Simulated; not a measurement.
# SiC/GaN/HfB2: a contact from a semiconductor to a metal, part 2 of 5

Aim: where the metal's Fermi level sits in the semiconductor's gap in SiC/GaN/HfB2, and what the stack passes. The semiconductor is SiC zinc blende(111), undoped, with its far face capped by hydrogen, and the metal is HfB2 AlB2(0001), with GaN zinc blende(111) between them (whole bilayers). After relaxation the nearest pair at the metal is B–Ga at 2.68 Å, at a slant. The common net has a side of 3.097 Å, which strains the semiconductor by +0.0 %, the layer between by -3.7 % and the metal by -1.7 %, against typed lattice constants near PBE's. The first steps treat the bulk crystals alone.

PBE DFT, plane waves, PAW files (the session's first sound run).

So far. Step 2 (Layer spacing of the electrode, 6 atoms, electrode SiC …): Little changed from the start: no atom moved by 0.005 Å and no cell edge by 0.1 %.

### Step 4. Relaxing the interfaces

System of this step: SiC/GaN/HfB2. The cell holds 21 atoms: 3 C, 3 Si, 3 N, 3 Ga, 6 B, 2 Hf and 1 H. Its edges and angles: a = 3.097 Å, b = 3.097 Å, c = 37.808 Å, α = 90.0°, β = 90.0°, γ = 120.0°. Vacuum lies along c.

The bonds at the contact set its dipole, and with it the barrier heights, so the interface is relaxed first in a short slab. The dipole correction removes the field between the unlike outer faces.

Input file input.yaml:

```yaml
crystal:
  lattice:
    - [3.097, 0.0, 0.0]
    - [-1.5485, 2.6820806755, 0.0]
    - [0.0, 0.0, 37.8077847597]
  atoms:
    - { symbol: C, position: [0.0, 0.0, 0.2115966342] }
    - { symbol: Si, position: [0.33333333, 0.66666667, 0.2283185023] }
    - { symbol: C, position: [0.33333333, 0.66666667, 0.2784841067] }
    - { symbol: Si, position: [0.66666667, 0.33333333, 0.2952059749] }
    - { symbol: C, position: [0.66666667, 0.33333333, 0.3453715793] }
    - { symbol: Si, position: [0.0, 0.0, 0.3620934475] }
    - { symbol: "N", position: [0.0, 0.0, 0.4115541607] }
    - { symbol: Ga, position: [0.33333333, 0.66666667, 0.4293793349] }
    - { symbol: "N", position: [0.33333333, 0.66666667, 0.4828548574] }
    - { symbol: Ga, position: [0.66666667, 0.33333333, 0.5006800316] }
    - { symbol: "N", position: [0.66666667, 0.33333333, 0.5541555541] }
    - { symbol: Ga, position: [0.0, 0.0, 0.5719807283] }
    - { symbol: B, position: [0.33333333, 0.66666667, 0.601610912] }
    - { symbol: B, position: [0.66666667, 0.33333333, 0.601610912] }
    - { symbol: Hf, position: [0.0, 0.0, 0.6483090255] }
    - { symbol: B, position: [0.33333333, 0.66666667, 0.6950071389] }
    - { symbol: B, position: [0.66666667, 0.33333333, 0.6950071389] }
    - { symbol: Hf, position: [0.0, 0.0, 0.7417052524] }
    - { symbol: B, position: [0.33333333, 0.66666667, 0.7884033658] }
    - { symbol: B, position: [0.66666667, 0.33333333, 0.7884033658] }
    - { symbol: H, position: [0.0, 0.0, 0.182502097] }
kpoints:
  mp_grid: { grid: [8, 8, 1] }
scf:
  occupations: { method: fermi_dirac, width: 0.1 }
  max_iter: 150
hamiltonian:
  xc: pbe
efield:
  axis: 3
  dipole_correction: true
relax:
  f_tol: 0.04
  max_steps: 60
output:
  forces: true
```

On the command line:

```
$ dft run input.yaml --threads 4 --pin off --max-ram 16384MiB --backend cpu --events-out ev --progress --plain --runs-dir out
```

Numbers of over 12 decimals in the logs are rounded to 6 here.

What it wrote:

```text
[...]
Crystal: 21 atoms, lattice volume = 314.047 Å³
Basis set: ecut = 420 eV, 6091 PW (Γ), exchange–correlation on 48×48×512 points (8 copies of the dense FFT grid, shifted against one another)
Bands: 96, of which v1, the nominal top of the filled ones, is band 75 counted from 1 (74 counted from 0)
Symmetry: 6 space group operations
[...]
k-points: 10 of 64 (time reversal used)
[...]
SCF iter   1: F=—  HF=-47558.187981 eV  |F-HF|=—  |Δ(HF+E_count)|=         —  Δρ=6.44e-3  dr2=1.25e0  ethr=1.77e-3  p=-0.186 e·Å  D=-1.07e-1 V/Å  ΔV_dip=4.04 eV  dr2_dipole=3.06e-1  V_vac-E_F(+/−)=6.15/2.10 eV  ⟨swp⟩=8.5  Hψ=5074  notcnv=0  defer=29
efield: sawtooth ramp at fractional position 0.9355 (placed from the atoms, in the widest stretch of the axis that holds none; the zero of the levels goes with the place), width 0.1000; the density the first Hamiltonian is built on has a dipole p = -0.186 e·Å; the dipole correction subtracts the counter field D = -1.07e-1 V/Å, which shifts the + side's vacuum level by +4.04 eV against the − side's; the planar-averaged density in the ramp window peaks in size at 1.2e-4 e/Å³
[...]
SCF iter   2: F=—  HF=-47558.264515 eV  |F-HF|=—  |Δ(HF+E_count)|=   7.65e-2  Δρ=6.82e-3  dr2=5.67e0  ethr=8.39e-4  p=-0.130 e·Å  D=-7.49e-2 V/Å  ΔV_dip=2.83 eV  dr2_dipole=2.64e0  V_vac-E_F(+/−)=6.28/3.45 eV  ⟨swp⟩=3.6  Hψ=1504  notcnv=0  defer=88  recentre
[...]
SCF iter   8: F=-47558.101854 eV  HF=-47558.101865 eV  |F-HF|=1.08e-5  |Δ(HF+E_count)|=   2.16e-6  Δρ=3.16e-5  dr2=1.33e-5  ethr=2.68e-8  p=-0.188 e·Å  D=-1.08e-1 V/Å  ΔV_dip=4.09 eV  dr2_dipole=2.84e-7  V_vac-E_F(+/−)=6.21/2.12 eV  ⟨swp⟩=5.0  Hψ=3678  notcnv=0
SCF 1 converged in 8 iterations: F = -47558.101854 eV  dr2 = 1.33e-5
[...]
relax step   1: F+E_penalty+E_count = -47558.10185399 eV  Δ(F+E_penalty+E_count) = +0.000e0 eV  max|allowed force component| = 6.116e0 eV/Å  Δτ_max = 0.0000 Å  (8 SCF iters, dr2 threshold 4.00e-5 eV, accepted)
[...]
SCF iter   1: F=—  HF=-47560.252896 eV  |F-HF|=—  |Δ(HF+E_count)|=         —  Δρ=1.39e-2  dr2=1.55e0  ethr=1.04e-3  p=-0.188 e·Å  D=-1.08e-1 V/Å  ΔV_dip=4.09 eV  dr2_dipole=1.32e-2  V_vac-E_F(+/−)=6.26/2.17 eV  ⟨swp⟩=1.1  Hψ=4254  notcnv=0  defer=79
efield: sawtooth ramp at fractional position 0.9355 (handed on by an earlier solve), width 0.1000; the density the first Hamiltonian is built on has a dipole p = -0.188 e·Å; the dipole correction subtracts the counter field D = -1.08e-1 V/Å, which shifts the + side's vacuum level by +4.09 eV against the − side's; the planar-averaged density in the ramp window peaks in size at 1.2e-5 e/Å³
[...]
SCF iter   2: F=—  HF=-47560.133303 eV  |F-HF|=—  |Δ(HF+E_count)|=   1.20e-1  Δρ=8.28e-3  dr2=4.36e-1  ethr=1.04e-3  p=-0.220 e·Å  D=-1.27e-1 V/Å  ΔV_dip=4.80 eV  dr2_dipole=3.01e-4  V_vac-E_F(+/−)=6.13/1.33 eV  ⟨swp⟩=3.7  Hψ=2099  notcnv=0  defer=81
[...]
SCF iter   8: F=-47560.012374 eV  HF=-47560.012411 eV  |F-HF|=3.69e-5  |Δ(HF+E_count)|=   2.05e-5  Δρ=4.85e-5  dr2=2.85e-5  ethr=6.71e-8  p=-0.188 e·Å  D=-1.08e-1 V/Å  ΔV_dip=4.09 eV  dr2_dipole=1.06e-5  V_vac-E_F(+/−)=6.04/1.95 eV  ⟨swp⟩=3.9  Hψ=4069  notcnv=0
SCF 2 converged in 8 iterations: F = -47560.012374 eV  dr2 = 2.85e-5
relax step   2: F+E_penalty+E_count = -47560.01237371 eV  Δ(F+E_penalty+E_count) = -1.911e0 eV  max|allowed force component| = 3.389e0 eV/Å  Δτ_max = 0.1991 Å  (8 SCF iters, dr2 threshold 1.00e-4 eV, accepted)
[...]
SCF iter   8: F=-47561.426612 eV  HF=-47561.426655 eV  |F-HF|=4.30e-5  |Δ(HF+E_count)|=   8.41e-6  Δρ=4.47e-5  dr2=3.73e-5  ethr=6.71e-8  p=-0.186 e·Å  D=-1.07e-1 V/Å  ΔV_dip=4.04 eV  dr2_dipole=9.37e-6  V_vac-E_F(+/−)=5.97/1.92 eV  ⟨swp⟩=3.7  Hψ=3836  notcnv=0
SCF 3 converged in 8 iterations: F = -47561.426612 eV  dr2 = 3.73e-5
relax step   3: F+E_penalty+E_count = -47561.42661236 eV  Δ(F+E_penalty+E_count) = -1.414e0 eV  max|allowed force component| = 3.202e0 eV/Å  Δτ_max = 0.1999 Å  (8 SCF iters, dr2 threshold 1.00e-4 eV, accepted)
[...]
relax step   4: F+E_penalty+E_count = -47562.09477579 eV  Δ(F+E_penalty+E_count) = -6.682e-1 eV  max|allowed force component| = 1.823e0 eV/Å  Δτ_max = 0.2000 Å  (8 SCF iters, dr2 threshold 1.00e-4 eV, accepted)
[...]
relax step   5: F+E_penalty+E_count = -47562.43447293 eV  Δ(F+E_penalty+E_count) = -3.397e-1 eV  max|allowed force component| = 4.712e-1 eV/Å  Δτ_max = 0.2000 Å  (8 SCF iters, dr2 threshold 1.00e-4 eV, accepted)
[...]
relax step   6: F+E_penalty+E_count = -47562.46387872 eV  Δ(F+E_penalty+E_count) = -2.941e-2 eV  max|allowed force component| = 2.023e-1 eV/Å  Δτ_max = 0.0817 Å  (8 SCF iters, dr2 threshold 1.48e-5 eV, accepted)
[...]
relax step   7: F+E_penalty+E_count = -47562.46755317 eV  Δ(F+E_penalty+E_count) = -3.674e-3 eV  max|allowed force component| = 5.890e-2 eV/Å  Δτ_max = 0.0118 Å  (7 SCF iters, dr2 threshold 2.74e-6 eV, accepted)
[...]
relax step   8: F+E_penalty+E_count = -47562.46774522 eV  Δ(F+E_penalty+E_count) = -1.921e-4 eV  max|allowed force component| = 4.741e-2 eV/Å  Δτ_max = 0.0057 Å  (8 SCF iters, accepted)
SCF iter   1: F=—  HF=-47562.467830 eV  |F-HF|=—  |Δ(HF+E_count)|=         —  Δρ=2.03e-4  dr2=3.13e-4  ethr=1.43e-6  p=-0.186 e·Å  D=-1.07e-1 V/Å  ΔV_dip=4.05 eV  dr2_dipole=1.82e-5  V_vac-E_F(+/−)=6.04/1.99 eV  ⟨swp⟩=2.2  Hψ=1677  notcnv=0  defer=92
[...]
SCF iter   7: F=-47562.467825 eV  HF=-47562.467825 eV  |F-HF|=3.04e-9  |Δ(HF+E_count)|=   3.36e-8  Δρ=1.60e-6  dr2=2.93e-8  ethr=6.71e-11  p=-0.186 e·Å  D=-1.07e-1 V/Å  ΔV_dip=4.05 eV  dr2_dipole=1.30e-9  V_vac-E_F(+/−)=6.04/1.99 eV  ⟨swp⟩=4.0  Hψ=2965  notcnv=0
SCF 9 converged in 7 iterations: F = -47562.467825 eV  dr2 = 2.93e-8
relax step   9: F+E_penalty+E_count = -47562.46782514 eV  Δ(F+E_penalty+E_count) = -7.992e-5 eV  max|allowed force component| = 3.506e-3 eV/Å  Δτ_max = 0.0027 Å  (7 SCF iters, accepted)
SCF converged after 7 iterations
Free energy (F): -47562.467825 eV
[...]
Internal energy: -47562.350988 eV  (E = F + TS)
E sigma→0 (E₀):  -47562.409407 eV
Entropy (-TS):   -0.116837 eV (-5.564 meV/atom)
Fermi energy:    7.751762 eV
Dipole field:    D = -0.107279 V/Å  (p = -0.186187 e·Å, saw-weighted, corrected)
Work function:   Φ+ = 6.0443 eV   Φ− = 1.9883 eV
Levels:          The Fermi level and band energies are counted from a zero that moves with the ramp; work functions are not
[...]
--- Forces (eV/Å), atoms counted from 1 ---
  atom   1  C     -0.00000000    -0.00000000    -0.00064416
  atom   2  Si     0.00000000     0.00000000    -0.00072736
  atom   3  C     -0.00000000    -0.00000000    -0.00031137
  atom   4  Si     0.00000000     0.00000000    -0.00058175
  atom   5  C     -0.00000000    -0.00000000    -0.00146604
  atom   6  Si     0.00000000     0.00000000    -0.00136734
  atom   7  N     -0.00000000    -0.00000000     0.00211647
  atom   8  Ga     0.00000000     0.00000000     0.00351041
  atom   9  N     -0.00000000    -0.00000000    -0.00174322
  atom  10  Ga     0.00000000     0.00000000     0.00219909
  atom  11  N     -0.00000000    -0.00000000    -0.00023859
  atom  12  Ga     0.00000000     0.00000000    -0.00091598
  atom  13  B     -0.00000000    -0.00000000    -0.00148696
  atom  14  B      0.00000000     0.00000000     0.00078018
  atom  15  Hf     0.00000000     0.00000000     0.00032493
  atom  16  B     -0.00000000    -0.00000000     0.00058600
  atom  17  B      0.00000000     0.00000000    -0.00002150
  atom  18  Hf     0.00000000     0.00000000    -0.00004864
  atom  19  B     -0.00000000    -0.00000000     0.00005750
  atom  20  B      0.00000000     0.00000000     0.00002220
  atom  21  H      0.00000000     0.00000000     0.00005110
  max |Σ_I F_I| component: 9.50e-5 eV/Å
--- Relaxed structure (9 steps of the walk, 9 accepted, 0 SCFs on fresh bases) ---
  F+E_penalty+E_count = -47562.46782514 eV   max|allowed force component| = 3.506e-3 eV/Å
  atoms:
    - { symbol: C, position: [0, 0, 0.204230] }
    - { symbol: Si, position: [0.333333, 0.666667, 0.219946] }
    - { symbol: C, position: [0.333333, 0.666667, 0.270144] }
    - { symbol: Si, position: [0.666667, 0.333333, 0.286572] }
    - { symbol: C, position: [0.666667, 0.333333, 0.337090] }
    - { symbol: Si, position: [0, 0, 0.352887] }
    - { symbol: N, position: [0, 0, 0.400126] }
    - { symbol: Ga, position: [0.333333, 0.666667, 0.420764] }
    - { symbol: N, position: [0.333333, 0.666667, 0.471045] }
    - { symbol: Ga, position: [0.666667, 0.333333, 0.491540] }
    - { symbol: N, position: [0.666667, 0.333333, 0.542134] }
    - { symbol: Ga, position: [0, 0, 0.564140] }
    - { symbol: B, position: [0.333333, 0.666667, 0.616931] }
    - { symbol: B, position: [0.666667, 0.333333, 0.618051] }
    - { symbol: Hf, position: [0, 0, 0.663470] }
    - { symbol: B, position: [0.333333, 0.666667, 0.710269] }
    - { symbol: B, position: [0.666667, 0.333333, 0.710248] }
    - { symbol: Hf, position: [0, 0, 0.757358] }
    - { symbol: B, position: [0.333333, 0.666667, 0.801156] }
    - { symbol: B, position: [0.666667, 0.333333, 0.801156] }
    - { symbol: H, position: [0, 0, 0.174976] }
```

The job ended after 82 s (4 threads of Arm Neoverse V1, shared host; peak memory 1.1 GiB; 5.3 min of CPU time).

This run has no spin polarisation although its electron count is odd.

Relaxation path:

| step | energy less that of the first step (eV) | largest force component (eV/Å) |
| --- | --- | --- |
| 1 | 0.0000 | 6.1164 |
| 2 | -1.9105 | 3.3891 |
| 3 | -3.3248 | 3.2017 |
| 4 | -3.9929 | 1.8226 |
| 5 | -4.3326 | 0.4712 |
| 6 | -4.3620 | 0.2023 |
| 7 | -4.3657 | 0.0589 |
| 8 | -4.3659 | 0.0474 |
| 9 | -4.3660 | 0.0035 |

Forces are held to the 6 operations that the run works with; a distortion that breaks them can't arise in this run.

The atoms that moved most (Å):

```csv
atom,dx,dy,dz,length
B14,0.000,0.000,0.622,0.622
Hf18,0.000,0.000,0.592,0.592
B13,0.000,0.000,0.579,0.579
B16,0.000,0.000,0.577,0.577
B17,0.000,0.000,0.576,0.576
Hf15,0.000,0.000,0.573,0.573
B20,0.000,0.000,0.482,0.482
B19,0.000,0.000,0.482,0.482
```

The relaxed structure:

```cif
data_structure
_symmetry_space_group_name_H-M 'P 1'
_symmetry_Int_Tables_number 1
_cell_length_a 3.0970
_cell_length_b 3.0970
_cell_length_c 37.8078
_cell_angle_alpha 90.000
_cell_angle_beta 90.000
_cell_angle_gamma 120.000
_cell_volume 314.05
loop_
_atom_site_label
_atom_site_type_symbol
_atom_site_fract_x
_atom_site_fract_y
_atom_site_fract_z
_atom_site_occupancy
C1 C 0.00000 0.00000 0.20423 1
Si2 Si 0.33333 0.66667 0.21995 1
C3 C 0.33333 0.66667 0.27014 1
Si4 Si 0.66667 0.33333 0.28657 1
C5 C 0.66667 0.33333 0.33709 1
Si6 Si 0.00000 0.00000 0.35289 1
N7 N 0.00000 0.00000 0.40013 1
Ga8 Ga 0.33333 0.66667 0.42076 1
N9 N 0.33333 0.66667 0.47105 1
Ga10 Ga 0.66667 0.33333 0.49154 1
N11 N 0.66667 0.33333 0.54213 1
Ga12 Ga 0.00000 0.00000 0.56414 1
B13 B 0.33333 0.66667 0.61693 1
B14 B 0.66667 0.33333 0.61805 1
Hf15 Hf 0.00000 0.00000 0.66347 1
B16 B 0.33333 0.66667 0.71027 1
B17 B 0.66667 0.33333 0.71025 1
Hf18 Hf 0.00000 0.00000 0.75736 1
B19 B 0.33333 0.66667 0.80116 1
B20 B 0.66667 0.33333 0.80116 1
H21 H 0.00000 0.00000 0.17498 1
```

Numbers from this step:

- free energy: -47562.4678 eV
- Fermi energy: 7.752 eV

The largest force component on a free atom ends at 0.0035 eV/Å. At one or more of this run's solves the program warned of density in the dipole ramp over its bound, where dipole, forces and levels can be off.

[end of part 2 of 5]

[Logs are printed without paths, hosts, clocks, repeated set-up lines and the standing remarks that a program may print on its own settings, such as how far it seeks lower states.]

[Hosts, paths, dates, database ids (printed as entryN), source tags and the programs' standing remarks are cut or masked in the printed files.]
